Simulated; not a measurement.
**LiCuB2O4 (built on the sites of a database entry of LiBO2): relaxing the cell for a phonon run**

Wanted: the relaxed cell of LiCuB2O4 (built on the sites of a database entry of LiBO2).

Main program and level: unnamed code; DFT LDA, scalar-relativistic, plane waves, PAW.

The structure was built from a prototype and need not be the compound's stable phase.

## Step 1: Set-up

It takes space group I-4 (No. 82, tetragonal). The conventional cell has a = 4.211 Å, b = 4.211 Å, c = 6.579 Å, α = 90.00°, β = 90.00°, γ = 90.00°. Cu has 4 O at 1.96 Å nearest. Nearest to Li lie 4 O at 1.96 Å. B has 4 O at 1.50 Å nearest. Nearest to B lie 4 O at 1.50 Å. O has 2 B at 1.50 Å and 1 Li at 1.96 Å and 1 Cu at 1.96 Å nearest. Farther neighbours and most contacts between anions are not listed.

As a file:

```cif
data_structure
_symmetry_space_group_name_H-M 'P 1'
_symmetry_Int_Tables_number 1
_cell_length_a 4.4372
_cell_length_b 4.4372
_cell_length_c 4.4372
_cell_angle_alpha 123.341
_cell_angle_beta 123.341
_cell_angle_gamma 84.304
_cell_volume 58.34
loop_
_atom_site_label
_atom_site_type_symbol
_atom_site_fract_x
_atom_site_fract_y
_atom_site_fract_z
_atom_site_occupancy
Cu1 Cu 0.25000 0.75000 0.50000 1
Li2 Li 0.50000 0.50000 0.00000 1
B3 B 0.75000 0.25000 0.50000 1
B4 B 0.00000 0.00000 0.00000 1
O5 O 0.71559 0.62500 0.59059 1
O6 O 0.37500 0.96559 0.09059 1
O7 O 0.87500 0.28441 0.90941 1
O8 O 0.03441 0.12500 0.40941 1
```

## Step 2: Probe on a coarse mesh

First a cheap look: the gap decides the mesh and the occupations, the pressure tells how far the cell has to move.

File input.yaml:

```yaml
crystal:
  lattice:
    - [-2.10563, 2.10563, 3.28962]
    - [2.10563, -2.10563, 3.28962]
    - [2.10563, 2.10563, -3.28962]
  atoms:
    - { symbol: Cu, position: [0.25, 0.75, 0.5] }
    - { symbol: Li, position: [0.5, 0.5, 0.0] }
    - { symbol: B, position: [0.75, 0.25, 0.5] }
    - { symbol: B, position: [0.0, 0.0, 0.0] }
    - { symbol: O, position: [0.7155922, 0.625, 0.5905922] }
    - { symbol: O, position: [0.375, 0.9655922, 0.0905922] }
    - { symbol: O, position: [0.875, 0.2844078, 0.9094078] }
    - { symbol: O, position: [0.0344078, 0.125, 0.4094078] }
kpoints:
  mp_grid: { grid: [6, 6, 6] }
hamiltonian:
  xc: lda
scf:
  occupations: { method: gaussian, width: 0.1 }
output:
  forces: true
  stress: true
  eigenvalues: true
```

Run with:

```console
> dft run input.yaml --threads 8 --pin off --max-ram 14336MiB --backend cpu --events-out ev --progress --plain --runs-dir out
```

Numbers of over 12 decimals in the logs are rounded to 6 here.

The program printed:

```text
Engine: dft, x86_64-unknown-linux-gnu
Pseudopotentials: kind: paw
Pseudopotential: Cu, paw, valence charge 19, recommended cutoff 420 eV (normal), Cu.paw
Pseudopotential: Li, paw, valence charge 3, recommended cutoff 420 eV (normal), Li.paw
Pseudopotential: B, paw, valence charge 3, recommended cutoff 420 eV (normal), B.paw
[...]
k-point 0: bands = [... 22 lower, 10.3092, 10.4516, 10.4516, 10.7544, 13.9832, 14.8642, 19.2432, 19.2432, ... 3 higher]
  k-point 1: bands = [... 22 lower, 10.2249, 10.3307, 10.4419, 10.8298, 14.6945, 15.6636, 18.9926, 19.2112, ... 3 higher]
  k-point 2: bands = [... 22 lower, 10.2189, 10.2615, 10.4365, 10.9901, 15.9550, 17.2230, 18.4019, 18.7501, ... 3 higher]
  k-point 35: bands = [... 22 lower, 10.1523, 10.2108, 10.2108, 11.2613, 16.1717, 16.5361, 16.5361, 17.3744, ... 3 higher]
[key lines of the parts left out:]
SCF converged after 7 iterations
Free energy (F): -9283.973119 eV
Fermi energy:    12.707079 eV
P = ⅓ Tr σ = -0.7925 GPa (-7.925 kbar)
```

The job ended after 0.55 s (8 threads of AMD EPYC 9R45, shared host; peak memory 0.47 GiB; 3.1 s of CPU time).

This step gave:

```
pressure           : -0.7925 GPa
gap on the k-mesh  : 2.558 eV
volume per atom    : 7.293 Å³
direct gap on mesh : 3.229 eV
```

The coarse mesh shows a gap of 2.56 eV and a pressure of -0.8 GPa.

## Step 3: Coarse relaxation

A rough relaxation comes first, because large forces or stress need no tight tolerances yet.

input.yaml, as its differences from that of step 2:

```diff
@@ -24 +24,6 @@
   eigenvalues: true
+relax:
+  adjacent_minimum: "off"
+  f_tol: 0.05
+  max_steps: 80
+  cell: { stress_tol: 0.5 }
```

The program printed:

```text
[...]
Crystal: 8 atoms, lattice volume = 58.340 Å³
Basis set: ecut = 420 eV, 1143 PW (Γ)
Bands: 34, of which v1, the nominal top of the filled ones, is band 26 counted from 1 (25 counted from 0)
Symmetry: 4 space group operations
[...]
k-points: 36 of 216 (time reversal used)
[...]
- [2.090735, 2.090735, -3.366910]
  atoms:
    - { symbol: Cu, position: [0.250000, 0.750000, 0.500000] }
    - { symbol: Li, position: [0.5, 0.5, 0] }
    - { symbol: B, position: [0.750000, 0.250000, 0.500000] }
    - { symbol: B, position: [0, 0, 0] }
    - { symbol: O, position: [0.728430, 0.623373, 0.597922] }
    - { symbol: O, position: [0.376627, 0.974548, 0.105056] }
    - { symbol: O, position: [0.869492, 0.271570, 0.894944] }
    - { symbol: O, position: [0.025452, 0.130508, 0.402078] }
[key lines of the parts left out:]
SCF converged after 6 iterations
Free energy (F): -9284.107984 eV
Fermi energy:    12.305207 eV
P = ⅓ Tr σ = 0.1007 GPa (1.007 kbar)
```

It took 2.5 s on 8 threads; peak memory 0.52 GiB.

Step by step:

```
step  energy less that of the first step (eV)  largest force component (eV/Å)  pressure (GPa)  volume (Å³)
   1                                   0.0000                          1.0527           -0.79        58.34
   2                                  -0.0957                          0.5618           -0.43        58.58
   3                                  -0.1297                          0.0450            0.46        58.72
   4                                  -0.1293                          0.0206           -0.04        58.87
  5*                                  -0.1349                          0.0200            0.10        58.87
```

Relaxation steps marked * repeat the geometry before them on a plane-wave basis chosen anew for their cell, so energy and pressure can jump there.

The run keeps the 4 symmetry operations that it works with, so distortions that break them were not tested.

```csv
"conventional cell, symmetrised",before,after,change
a (Å),4.211,4.181,-0.7 %
b (Å),4.211,4.181,-0.7 %
c (Å),6.579,6.734,+2.3 %
volume (Å³/atom),7.29,7.36,+0.9 %
```

The atoms that moved most (Å, as changes of fractional coordinates times the final cell):

| atom | dx | dy | dz | length |
| --- | --- | --- | --- | --- |
| O7 | -0.046 | -0.015 | -0.013 | 0.050 |
| O8 | 0.015 | -0.046 | 0.013 | 0.050 |
| O5 | -0.015 | 0.046 | 0.013 | 0.050 |
| O6 | 0.046 | 0.015 | -0.013 | 0.050 |

This step gave:

| Property | Result |
| --- | --- |
| pressure | 0.1007 GPa |
| gap on the k-mesh | 2.495 eV |
| volume per atom | 7.359 Å³ |
| direct gap on mesh | 3.122 eV |

In this step the volume went from 7.29 to 7.36 Å³/atom.

## Step 4: Bringing the structure to rest

Harmonic phonons are second derivatives at a point where the forces vanish, and they are wanted at zero stress, so atoms and cell are relaxed first.

File input.yaml:

```yaml
crystal:
  lattice:
    - [-2.0907345017, 2.0907345017, 3.3669099796]
    - [2.0907345017, -2.0907345017, 3.3669099796]
    - [2.0907345017, 2.0907345017, -3.3669099796]
  atoms:
    - { symbol: Cu, position: [0.25, 0.75, 0.5] }
    - { symbol: Li, position: [0.5, 0.5, 0.0] }
    - { symbol: B, position: [0.75, 0.25, 0.5] }
    - { symbol: B, position: [0.0, 0.0, 0.0] }
    - { symbol: O, position: [0.7284295278, 0.6233730405, 0.5979215115] }
    - { symbol: O, position: [0.3766269595, 0.974548471, 0.1050564873] }
    - { symbol: O, position: [0.8694919837, 0.2715704722, 0.8949435127] }
    - { symbol: O, position: [0.025451529, 0.1305080163, 0.4020784885] }
kpoints:
  mp_grid: { grid: [8, 8, 8] }
hamiltonian:
  xc: lda
scf:
  occupations: { method: gaussian, width: 0.02 }
output:
  forces: true
  stress: true
  eigenvalues: true
  write_density: true
  write_potential: true
  elf: true
  volumetric_format: npy
relax:
  adjacent_minimum: "off"
  f_tol: 0.005
  max_steps: 80
  cell: { stress_tol: 0.05 }
```

The program printed:

```text
[...]
Crystal: 8 atoms, lattice volume = 58.869 Å³
Basis set: ecut = 420 eV, 1175 PW (Γ)
Bands: 34, of which v1, the nominal top of the filled ones, is band 26 counted from 1 (25 counted from 0)
Symmetry: 4 space group operations
[...]
k-points: 78 of 512 (time reversal used)
[...]
SCF iter   1: F=—  HF=-9284.183089 eV  |F-HF|=—  |Δ(HF+E_count)|=         —  Δρ=1.91e-2  dr2=2.08e-1  ethr=1.77e-3  ⟨swp⟩=6.6  Hψ=11000  notcnv=0
[...]
SCF iter   7: F=-9284.107773 eV  HF=-9284.107773 eV  |F-HF|=2.15e-10  |Δ(HF+E_count)|=   4.82e-9  Δρ=1.66e-6  dr2=4.56e-10  ethr=3.13e-11  ⟨swp⟩=6.8  Hψ=14916  notcnv=0
SCF 1 converged in 7 iterations: F = -9284.107773 eV  dr2 = 4.56e-10
[...]
relax step   1: F+E_penalty+E_count = -9284.10777305 eV  Δ(F+E_penalty+E_count) = +0.000e0 eV  max|allowed force component| = 2.000e-2 eV/Å  Δτ_max = 0.0000 Å  P = +0.100 GPa  Ω = 58.869 Å³  (7 SCF iters, dr2 threshold 1.00e-7 eV, accepted)
Crystal: 8 atoms, lattice volume = 58.901 Å³
[...]
SCF iter   6: F=-9284.107664 eV  HF=-9284.107664 eV  |F-HF|=0.00e0  |Δ(HF+E_count)|=  2.36e-11  Δρ=1.95e-7  dr2=8.84e-12  ethr=1.00e-12  ⟨swp⟩=4.7  Hψ=13276  notcnv=0
SCF 2 converged in 6 iterations: F = -9284.107664 eV  dr2 = 8.84e-12
relax step   2: F+E_penalty+E_count = -9284.10766414 eV  Δ(F+E_penalty+E_count) = +1.089e-4 eV  max|allowed force component| = 1.140e-2 eV/Å  Δτ_max = 0.0009 Å  P = +0.033 GPa  Ω = 58.901 Å³  energy of the carried Pulay correction = -2.410e-4 eV  (6 SCF iters, dr2 threshold 1.94e-7 eV, accepted)
Crystal: 8 atoms, lattice volume = 58.926 Å³
[...]
SCF iter   6: F=-9284.107512 eV  HF=-9284.107512 eV  |F-HF|=5.46e-12  |Δ(HF+E_count)|=  2.00e-11  Δρ=2.13e-7  dr2=9.98e-12  ethr=1.00e-12  ⟨swp⟩=4.8  Hψ=13497  notcnv=0
SCF 3 converged in 6 iterations: F = -9284.107512 eV  dr2 = 9.98e-12
relax step   3: F+E_penalty+E_count = -9284.10751151 eV  Δ(F+E_penalty+E_count) = +1.526e-4 eV  max|allowed force component| = 1.445e-3 eV/Å  Δτ_max = 0.0010 Å  P = -0.003 GPa  Ω = 58.926 Å³  energy of the carried Pulay correction = -4.366e-4 eV  (6 SCF iters, accepted)
[...]
SCF iter   1: F=—  HF=-9284.107865 eV  |F-HF|=—  |Δ(HF+E_count)|=         —  Δρ=1.29e-5  dr2=1.27e-8  ethr=1.15e-7  ⟨swp⟩=3.6  Hψ=17768  notcnv=0
eigensolver tolerance schedule: the retry pair's looser diagonalisation over-reported the residual by 4689.06 of it (diagonalisation noise at 0.21 of the residual, at the tolerance the schedule requests for it); recorded, not acted on — ethr = c·dr2/N_el stays at c = 1.0e-1
[...]
SCF iter   2: F=—  HF=-9284.107866 eV  |F-HF|=—  |Δ(HF+E_count)|=   1.25e-6  Δρ=6.01e-6  dr2=2.58e-9  ethr=2.44e-11  ⟨swp⟩=3.1  Hψ=5410  notcnv=0
[...]
SCF iter   8: F=-9284.107866 eV  HF=-9284.107866 eV  |F-HF|=1.82e-12  |Δ(HF+E_count)|=  1.82e-12  Δρ=1.58e-9  dr2=1.01e-15  ethr=1.00e-12  ⟨swp⟩=3.0  Hψ=8039  notcnv=0
SCF 4 converged in 8 iterations: F = -9284.107866 eV  dr2 = 1.01e-15
relax step   4: F+E_penalty+E_count = -9284.10786643 eV  Δ(F+E_penalty+E_count) = -3.549e-4 eV  max|allowed force component| = 1.404e-3 eV/Å  Δτ_max = 0.0000 Å  P = +0.009 GPa  Ω = 58.926 Å³  stress off target by 1.11e-2 GPa  SCF on the basis re-selected at this cell (its energy is not comparable with the rows above)  (8 SCF iters)
[...]
SCF converged after 8 iterations
Free energy (F): -9284.107866 eV
[...]
Internal energy: -9284.107866 eV  (E = F + TS)
E sigma→0 (E₀):  -9284.107866 eV
Fermi energy:    12.278661 eV
[...]
--- Forces (eV/Å), atoms counted from 1 ---
  atom   1  Cu     0.00000000    -0.00000000     0.00000000
  atom   2  Li     0.00000000    -0.00000000     0.00000000
  atom   3  B     -0.00000000     0.00000000     0.00000000
  atom   4  B      0.00000000    -0.00000000     0.00000000
  atom   5  O      0.00025650     0.00140445     0.00009180
  atom   6  O      0.00140445    -0.00025650    -0.00009180
  atom   7  O     -0.00140445     0.00025650    -0.00009180
  atom   8  O     -0.00025650    -0.00140445     0.00009180
  max |Σ_I F_I| component: 5.92e-17 eV/Å
--- Stress (GPa, compression-positive) ---
        0.011127      -0.000000       0.000000
        0.000000       0.011127       0.000000
        0.000000       0.000000       0.004163
  P = ⅓ Tr σ = 0.0088 GPa (0.088 kbar)
--- Band table (eV; the first three rows and the last of 78) ---
  k-point 0: bands = [... 22 lower, 10.0362, 10.1575, 10.1575, 10.4136, 13.5288, 14.6915, 18.9307, 18.9307, ... 4 higher]
  k-point 1: bands = [... 22 lower, 9.9825, 10.0735, 10.1542, 10.4622, 13.9451, 15.1564, 18.8111, 18.9096, ... 4 higher]
  k-point 2: bands = [... 22 lower, 9.9550, 9.9997, 10.1467, 10.5637, 14.8672, 16.2271, 18.4715, 18.8340, ... 4 higher]
  k-point 77: bands = [... 22 lower, 9.9094, 9.9780, 9.9780, 10.8946, 15.4978, 16.4999, 16.4999, 17.1900, ... 4 higher]
--- Relaxed structure (3 steps of the walk, 3 accepted, 1 SCFs on fresh bases) ---
[...]
cell:  # Å, volume = 58.9261 Å³
    - [-2.090389, 2.090389, 3.371269]
    - [2.090389, -2.090389, 3.371269]
    - [2.090389, 2.090389, -3.371269]
  atoms:
    - { symbol: Cu, position: [0.25, 0.75, 0.5] }
    - { symbol: Li, position: [0.5, 0.5, 0] }
    - { symbol: B, position: [0.75, 0.25, 0.5] }
    - { symbol: B, position: [0, 0, 0] }
    - { symbol: O, position: [0.728577, 0.623454, 0.598463] }
    - { symbol: O, position: [0.376546, 0.975009, 0.105123] }
    - { symbol: O, position: [0.869886, 0.271423, 0.894877] }
    - { symbol: O, position: [0.024991, 0.130114, 0.401537] }
```

The job ended after 3.7 s (8 threads; peak memory 0.58 GiB; 26 s of CPU time).

Step by step:

| step | energy less that of the first step (eV) | largest force component (eV/Å) | pressure (GPa) | volume (Å³) |
| --- | --- | --- | --- | --- |
| 1 | 0.0000 | 0.0200 | 0.10 | 58.87 |
| 2 | 0.0001 | 0.0114 | 0.03 | 58.90 |
| 3 | 0.0003 | 0.0014 | 0.00 | 58.93 |
| 4* | -0.0001 | 0.0014 | 0.01 | 58.93 |

Relaxation steps marked * repeat the geometry before them on a plane-wave basis chosen anew for their cell, so energy and pressure can jump there.

The run keeps the 4 symmetry operations that it works with, so distortions that break them were not tested.

```csv
"conventional cell, symmetrised",before,after,change
a (Å),4.181,4.181,-0.0 %
b (Å),4.181,4.181,-0.0 %
c (Å),6.734,6.743,+0.1 %
volume (Å³/atom),7.36,7.37,+0.1 %
```

Numbers from this step:

* pressure: 0.008805 GPa
* gap on the k-mesh: 2.500 eV
* volume per atom: 7.366 Å³
* direct gap on mesh: 3.115 eV

Valence density in the ac plane of the conventional cell at fractional y = 0.000, with atoms of Cu and Li and B within 0.2 Å of it. It is the smooth field of the valence electrons, not physical close to the nuclei.

Ten steps, logarithmic in the rise over the least value, from '0' (0 e/Å³) to '9' (55 e/Å³), each cell a mean:
```
11111000011111
11222100112221
11222211122211
01122211122210
00011111111100
00001110110000
00000111110000
00000111110000
00000000000000
32000000000003
53000000000025
53000000000014
10000000000001
00000112100000
00001355420000
00001589731000
00002599741000
00001467520000
00000133210000
11000001000011
11100000000011
01110000000111
```
Columns run along a (4.2 Å), rows up along c (6.7 Å), edges of the conventional cell, whose origin can differ from the input's. Atoms in or near the plane, at fractional coordinates: Cu at (0.50, 0.25), Li at (0.00, 0.50), B at (0.50, 0.75), B at (0.00, 0.00).

(Continued in part 2 of 2.)

[Logs are printed without paths, hosts, clocks, repeated set-up lines and the standing remarks that a program may print on its own settings, such as how far it seeks lower states.]

[Hosts, paths, dates, database ids (printed as entryN), source tags and the programs' standing remarks are cut or masked in the printed files.]
